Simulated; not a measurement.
**Electron scattering at the Σ3 (111) boundary in fcc Ag**

How much does the Σ3 (111) boundary in fcc Ag reflect electrons?

Main program and level: unnamed code; plane-wave DFT, PBE, PAW files; relaxation of a bicrystal slab with its lowest layers held; PAW set soft_1, in the first sound run; inputs show where later runs differ.

### 1. Set-up

The cell holds 8 atoms: 8 Ag. Cell: a = 2.889 Å, b = 2.889 Å, c = 27.514 Å, α = 90.0°, β = 90.0°, γ = 120.0°. It derives from Ag. built on the (1 1 1) plane; 1 overlapping atoms removed and the grains opened by 0 Å. Vacuum lies along c.

### 2. Relaxing the bicrystal

The boundary is built by mirroring the lower grain in the boundary plane and removing any atoms that overlap. A thin bicrystal slab is relaxed first, with the lowest layers held and the upper grain free to shift and open.

Contents of input.yaml:

```yaml
crystal:
  lattice:
    - [2.8893797293, 0.0, 0.0]
    - [-1.4446898646, 2.5022762467, 0.0]
    - [0.0, 0.0, 27.51418069]
  atoms:
    - { symbol: Ag, position: [0.0, 1.0, 0.1817244735] }
    - { symbol: Ag, position: [0.3333333333, 0.6666666666, 0.2674682104] }
    - { symbol: Ag, position: [0.6666666667, 0.3333333333, 0.3532119473] }
    - { symbol: Ag, position: [0.0, 0.0, 0.4389556842] }
    - { symbol: Ag, position: [0.6666666667, 0.3333333333, 0.5246994211] }
    - { symbol: Ag, position: [0.3333333333, 0.6666666666, 0.610443158] }
    - { symbol: Ag, position: [0.0, 1.0, 0.6961868949] }
    - { symbol: Ag, position: [0.6666666667, 0.3333333333, 0.7819306318] }
kpoints:
  mp_grid: { grid: [9, 9, 1] }
hamiltonian:
  xc: pbe
  pseudopotentials: { kind: paw, paw: { folder: soft_1 } }
scf:
  occupations: { method: fermi_dirac, width: 0.1 }
relax:
  f_tol: 0.03
  max_steps: 80
  constraints: [{ sites: [0, 1] }]
```

Run with:

```
$ dft run input.yaml --threads 4 --pin off --max-ram 15360MiB --backend cpu --events-out ev --progress --plain --runs-dir out
```

Numbers of over 12 decimals in the logs are rounded to 6 here.

Log:

```text
Engine: dft, aarch64-unknown-linux-gnu
Pseudopotentials: kind: paw
Pseudopotential: Ag, paw, valence charge 19, recommended cutoff 420 eV (normal), soft_1/Ag.paw
Functional definition: PBE
  parameter kappa = 0.804
  parameter beta = 0.066725
  exchange = pbe_x(kappa = kappa, mu = beta*pi^2/3)
  correlation = pbe_c(beta = beta)
Crystal: 8 atoms, lattice volume = 198.928 Å³
Basis set: ecut = 420 eV, 3883 PW (Γ), exchange–correlation on 40×40×384 points (8 copies of the dense FFT grid, shifted against one another)
Bands: 92, of which v1, the nominal top of the filled ones, is band 76 counted from 1 (75 counted from 0)
Symmetry: 6 space group operations
Space group: P3m1 (ITA 156), of the structure as read, at distance tolerance 5.8e-5 Å
k-points: 12 of 81 (time reversal used)
Non-local potential: Ag, projectors of the file, l = 0: 3, l = 1: 2, l = 2: 2, l = 3: 1
PAW form: soft (Blöchl's): semilocal exchange-correlation on the pseudo side does not see the compensation charge
PAW one-centre angular grid: Ag, 590 points (default); XC on 64 Gauss nodes
Initial density: superposition of atomic densities (neutral atoms: chi_scale 0, normalization atom)
Initial wavefunctions: pseudopotential atomic-orbital guess
Functional: x = pbe(κ = 0.804, μ = 0.219515), c = pbe(β = 0.066725)
SCF iter   1: F=—  HF=-60726.076097 eV  |F-HF|=—  |Δ(HF+E_count)|=         —  Δρ=5.58e-2  dr2=6.76e0  ethr=3.10e-3  ⟨swp⟩=6.5  Hψ=3906  notcnv=0  defer=25
preconditioner: auto → LDOS  [insulator: Δε(μ)=0.238 eV  Ē_g=9.948 eV  σ=0.100 eV  W_gap=0.50  n_scr=64 (ndim 8)  ℏωp=24.7 eV  f_vac=0.297  D(μ)=1.87/eV (n_scr^D=10)  ε∞_Penn≈7.2  β→1.0]
SCF iter   2: F=—  HF=-60728.072468 eV  |F-HF|=—  |Δ(HF+E_count)|=    2.00e0  Δρ=8.50e-2  dr2=1.19e1  ethr=3.10e-3  ⟨swp⟩=2.8  Hψ=2540  notcnv=0  defer=75
SCF iter   3: F=—  HF=-60724.421931 eV  |F-HF|=—  |Δ(HF+E_count)|=    3.65e0  Δρ=1.84e-2  dr2=5.03e-1  ethr=3.10e-3  ⟨swp⟩=2.5  Hψ=2052  notcnv=0  defer=75
SCF iter   4: F=—  HF=-60724.269852 eV  |F-HF|=—  |Δ(HF+E_count)|=   1.52e-1  Δρ=1.56e-3  dr2=4.80e-3  ethr=3.31e-4  ⟨swp⟩=2.2  Hψ=2043  notcnv=0  defer=75
SCF iter   5: F=—  HF=-60724.269302 eV  |F-HF|=—  |Δ(HF+E_count)|=   5.50e-4  Δρ=6.28e-4  dr2=6.76e-4  ethr=3.16e-6  ⟨swp⟩=2.8  Hψ=2201  notcnv=0  defer=75
SCF iter   6: F=—  HF=-60724.269339 eV  |F-HF|=—  |Δ(HF+E_count)|=   3.67e-5  Δρ=1.33e-4  dr2=2.51e-5  ethr=4.45e-7  ⟨swp⟩=2.0  Hψ=1560  notcnv=0  defer=75
SCF iter   7: F=-60724.269353 eV  HF=-60724.269362 eV  |F-HF|=8.91e-6  |Δ(HF+E_count)|=   2.31e-5  Δρ=5.52e-5  dr2=1.16e-5  ethr=1.48e-8  ⟨swp⟩=5.0  Hψ=3879  notcnv=0
SCF 1 converged in 7 iterations: F = -60724.269353 eV  dr2 = 1.16e-5
  greatest PAW one-centre occupation: 1.001 electrons in one spin orbital (limit 2), on the Ag atom at site 3 (counted from 0), in its partial waves of l = 0
relax step   1: F+E_penalty+E_count = -60724.26935303 eV  Δ(F+E_penalty+E_count) = +0.000e0 eV  max|allowed force component| = 1.736e-1 eV/Å  Δτ_max = 0.0000 Å  (7 SCF iters, dr2 threshold 2.25e-5 eV, accepted)
Initial density: handed on by an earlier stage of this run
Initial wavefunctions: those handed on with the density
iter 1 solved again at ethr=4.41e-5 eV; its pass at ethr=3.10e-3 eV (dr2=6.70e-2 eV) is discarded
SCF iter   1: F=—  HF=-60724.319623 eV  |F-HF|=—  |Δ(HF+E_count)|=         —  Δρ=5.31e-3  dr2=6.48e-2  ethr=4.41e-5  ⟨swp⟩=1.9  Hψ=4090  notcnv=0  defer=70
preconditioner: auto → LDOS  [metal: Δε(μ)=0.111 eV  Ē_g=10.307 eV  σ=0.100 eV  W_gap=0.27  n_scr=64 (ndim 8)  ℏωp=24.7 eV  f_vac=0.289  D(μ)=1.53/eV (n_scr^D=10)  β→1.0]
SCF iter   2: F=—  HF=-60724.314411 eV  |F-HF|=—  |Δ(HF+E_count)|=   5.21e-3  Δρ=4.28e-3  dr2=6.13e-2  ethr=4.27e-5  ⟨swp⟩=2.1  Hψ=1891  notcnv=0  defer=70
SCF iter   3: F=—  HF=-60724.299400 eV  |F-HF|=—  |Δ(HF+E_count)|=   1.50e-2  Δρ=7.05e-4  dr2=1.87e-3  ethr=4.03e-5  ⟨swp⟩=2.0  Hψ=1705  notcnv=0  defer=70
SCF iter   4: F=—  HF=-60724.299646 eV  |F-HF|=—  |Δ(HF+E_count)|=   2.46e-4  Δρ=7.13e-4  dr2=9.86e-4  ethr=1.23e-6  ⟨swp⟩=2.6  Hψ=1972  notcnv=0  defer=72
SCF iter   5: F=—  HF=-60724.299381 eV  |F-HF|=—  |Δ(HF+E_count)|=   2.65e-4  Δρ=5.82e-5  dr2=1.09e-5  ethr=6.49e-7  ⟨swp⟩=2.0  Hψ=1896  notcnv=0  defer=72
SCF iter   6: F=-60724.299381 eV  HF=-60724.299381 eV  |F-HF|=3.58e-7  |Δ(HF+E_count)|=   3.82e-7  Δρ=2.28e-5  dr2=1.40e-6  ethr=1.24e-9  ⟨swp⟩=5.1  Hψ=3997  notcnv=0
SCF 2 converged in 6 iterations: F = -60724.299381 eV  dr2 = 1.40e-6
relax step   2: F+E_penalty+E_count = -60724.29938103 eV  Δ(F+E_penalty+E_count) = -3.003e-2 eV  max|allowed force component| = 7.720e-2 eV/Å  Δτ_max = 0.1912 Å  (6 SCF iters, dr2 threshold 1.88e-6 eV, accepted)
SCF iter   1: F=—  HF=-60724.359768 eV  |F-HF|=—  |Δ(HF+E_count)|=         —  Δρ=7.78e-3  dr2=1.41e-1  ethr=8.57e-4  ⟨swp⟩=6.6  Hψ=3341  notcnv=0  defer=69
preconditioner: auto → LDOS  [metal: Δε(μ)=0.094 eV  Ē_g=10.239 eV  σ=0.100 eV  W_gap=0.23  n_scr=64 (ndim 8)  ℏωp=24.7 eV  f_vac=0.282  D(μ)=1.52/eV (n_scr^D=10)  β→1.0]
SCF iter   2: F=—  HF=-60724.348594 eV  |F-HF|=—  |Δ(HF+E_count)|=   1.12e-2  Δρ=6.38e-3  dr2=1.25e-1  ethr=9.27e-5  ⟨swp⟩=2.1  Hψ=2204  notcnv=0  defer=77
SCF iter   3: F=—  HF=-60724.316870 eV  |F-HF|=—  |Δ(HF+E_count)|=   3.17e-2  Δρ=9.10e-4  dr2=2.38e-3  ethr=8.20e-5  ⟨swp⟩=2.0  Hψ=1667  notcnv=0  defer=77
SCF iter   4: F=—  HF=-60724.316880 eV  |F-HF|=—  |Δ(HF+E_count)|=   1.00e-5  Δρ=8.34e-4  dr2=1.30e-3  ethr=1.56e-6  ⟨swp⟩=2.8  Hψ=2130  notcnv=0  defer=77
SCF iter   5: F=—  HF=-60724.316540 eV  |F-HF|=—  |Δ(HF+E_count)|=   3.40e-4  Δρ=7.44e-5  dr2=2.90e-5  ethr=8.54e-7  ⟨swp⟩=2.0  Hψ=1859  notcnv=0  defer=77
SCF iter   6: F=—  HF=-60724.316755 eV  |F-HF|=—  |Δ(HF+E_count)|=   2.15e-4  Δρ=2.78e-5  dr2=1.90e-6  ethr=1.91e-8  ⟨swp⟩=2.1  Hψ=1567  notcnv=0  defer=75
SCF iter   7: F=—  HF=-60724.316755 eV  |F-HF|=—  |Δ(HF+E_count)|=   1.44e-7  Δρ=1.12e-5  dr2=2.54e-7  ethr=1.25e-9  ⟨swp⟩=2.1  Hψ=1688  notcnv=0  defer=75
SCF iter   8: F=-60724.316755 eV  HF=-60724.316755 eV  |F-HF|=3.75e-9  |Δ(HF+E_count)|=   2.04e-7  Δρ=2.92e-6  dr2=2.22e-8  ethr=6.58e-11  ⟨swp⟩=5.0  Hψ=3775  notcnv=0
SCF 3 converged in 8 iterations: F = -60724.316755 eV  dr2 = 2.22e-8
relax step   3: F+E_penalty+E_count = -60724.31675538 eV  Δ(F+E_penalty+E_count) = -1.737e-2 eV  max|allowed force component| = 2.222e-2 eV/Å  Δτ_max = 0.1951 Å  (8 SCF iters, accepted)
SCF iter   1: F=—  HF=-60724.318200 eV  |F-HF|=—  |Δ(HF+E_count)|=         —  Δρ=1.25e-3  dr2=3.90e-3  ethr=2.33e-5  ⟨swp⟩=3.7  Hψ=2205  notcnv=0  defer=76
preconditioner: auto → LDOS  [metal: Δε(μ)=0.095 eV  Ē_g=10.245 eV  σ=0.100 eV  W_gap=0.23  n_scr=64 (ndim 8)  ℏωp=24.7 eV  f_vac=0.280  D(μ)=1.52/eV (n_scr^D=10)  β→1.0]
SCF iter   2: F=—  HF=-60724.317757 eV  |F-HF|=—  |Δ(HF+E_count)|=   4.44e-4  Δρ=1.03e-3  dr2=3.54e-3  ethr=2.56e-6  ⟨swp⟩=2.2  Hψ=2054  notcnv=0  defer=76
SCF iter   3: F=—  HF=-60724.316921 eV  |F-HF|=—  |Δ(HF+E_count)|=   8.36e-4  Δρ=1.62e-4  dr2=1.20e-4  ethr=2.33e-6  ⟨swp⟩=2.0  Hψ=1558  notcnv=0  defer=76
SCF iter   4: F=—  HF=-60724.316928 eV  |F-HF|=—  |Δ(HF+E_count)|=   6.77e-6  Δρ=1.21e-4  dr2=2.92e-5  ethr=7.90e-8  ⟨swp⟩=2.8  Hψ=1987  notcnv=0  defer=76
SCF iter   5: F=—  HF=-60724.317133 eV  |F-HF|=—  |Δ(HF+E_count)|=   2.06e-4  Δρ=2.08e-5  dr2=1.52e-6  ethr=1.92e-8  ⟨swp⟩=2.0  Hψ=1860  notcnv=0  defer=76
SCF iter   6: F=-60724.317133 eV  HF=-60724.317133 eV  |F-HF|=5.27e-8  |Δ(HF+E_count)|=   1.75e-7  Δρ=5.01e-6  dr2=8.33e-8  ethr=6.58e-11  ⟨swp⟩=4.0  Hψ=4375  notcnv=0
SCF 4 converged in 6 iterations: F = -60724.317133 eV  dr2 = 8.33e-8
relax step   4: F+E_penalty+E_count = -60724.31713305 eV  Δ(F+E_penalty+E_count) = -3.777e-4 eV  max|allowed force component| = 2.955e-3 eV/Å  Δτ_max = 0.0322 Å  (6 SCF iters, accepted)
SCF converged after 6 iterations
Free energy (F): -60724.317133 eV
Harris-Foulkes:  -60724.317133 eV  (|F-HF|=5.27e-8)
Internal energy: -60724.262901 eV  (E = F + TS)
E sigma→0 (E₀):  -60724.290017 eV
Entropy (-TS):   -0.054232 eV (-6.779 meV/atom)
Fermi energy:    10.455048 eV
--- Per-component energies (eV) ---
  E_band       = -2908.663479
  E_kinetic    = 3740.982549
  E_local      = -135983.821382  (includes V_loc(G=0)·N_el)
  E_nonlocal   = 254.274053
  E_hartree    = 67345.783502
  E_xc         = -1270.825621
  E_vxc        = -1608.240692  (∫ρ·V_xc dr)
  E_paw        = -31644.523048  (= ΣΔE_a)
  E_vpaw       = -4003.496920  (= ΣTr[D̂ρ^β])
  E_aug_tail   = 0.003066  (compensation charges beyond the density's cutoff)
  E_ewald      = 36833.863980
  E_smearing   = -0.054232  (= −TS)
  E_closure    = -0.000000  (closes the sum)
  Σ components = -60724.317133   (vs F -60724.317133, Δ=0.00e0)
--- Forces (eV/Å), atoms counted from 1 ---
  atom   1  Ag     0.00000000     0.00000000    -0.16121921
  atom   2  Ag     0.00000000    -0.00000000     0.16181846
  atom   3  Ag    -0.00000000     0.00000000    -0.00295519
  atom   4  Ag    -0.00000000    -0.00000000     0.00071540
  atom   5  Ag     0.00000000    -0.00000000     0.00166942
  atom   6  Ag    -0.00000000    -0.00000000     0.00234965
  atom   7  Ag    -0.00000000     0.00000000    -0.00270410
  atom   8  Ag     0.00000000     0.00000000     0.00004501
  max |Σ_I F_I| component: 2.81e-4 eV/Å
--- Relaxed structure (4 steps of the walk, 4 accepted, 0 SCFs on fresh bases) ---
  F+E_penalty+E_count = -60724.31713305 eV   max|allowed force component| = 2.955e-3 eV/Å
  atoms:
    - { symbol: Ag, position: [0.0, 1.0, 0.1817244735] }
    - { symbol: Ag, position: [0.333333, 0.666667, 0.2674682104] }
    - { symbol: Ag, position: [0.666667, 0.333333, 0.355814] }
    - { symbol: Ag, position: [-2.2551405187733803e-17, -2.1564330594001642e-17, 0.443970] }
    - { symbol: Ag, position: [0.666667, 0.333333, 0.532885] }
    - { symbol: Ag, position: [0.333333, 0.666667, 0.620950] }
    - { symbol: Ag, position: [0.0, 1.0, 0.709238] }
    - { symbol: Ag, position: [0.666667, 0.333333, 0.796987] }
```

Run time: 20 s. Hardware: 4 threads of Arm Neoverse V1, shared host; peak memory 0.68 GiB.

The steps of the relaxation:

| step | energy less that of the first step (eV) | largest force component (eV/Å) |
| --- | --- | --- |
| 1 | 0.0000 | 0.1736 |
| 2 | -0.0300 | 0.0772 |
| 3 | -0.0474 | 0.0222 |
| 4 | -0.0478 | 0.0030 |

Forces are held to the 6 operations that the run works with; a distortion that breaks them can't arise in this run.

The atoms that moved most (Å):

| atom | dx | dy | dz | length |
| --- | --- | --- | --- | --- |
| Ag8 | 0.000 | 0.000 | 0.414 | 0.414 |
| Ag7 | 0.000 | 0.000 | 0.359 | 0.359 |
| Ag6 | 0.000 | 0.000 | 0.289 | 0.289 |
| Ag5 | 0.000 | 0.000 | 0.225 | 0.225 |
| Ag4 | 0.000 | 0.000 | 0.138 | 0.138 |
| Ag3 | 0.000 | 0.000 | 0.072 | 0.072 |

This step gave:

```yaml
free_energy: -60724.3171 eV
energy_at_zero_smearing: -60724.2900 eV
fermi_energy: 10.46 eV
```

The largest force component on a free atom ends at 0.0030 eV/Å, under the tolerance of 0.03, after 4 steps.

(Part 1 of 3 ends here.)

[Logs are printed without paths, hosts, clocks, repeated set-up lines and the standing remarks that a program may print on its own settings, such as how far it seeks lower states.]

[Hosts, paths, dates, database ids (printed as entryN), source tags and the programs' standing remarks are cut or masked in the printed files.]
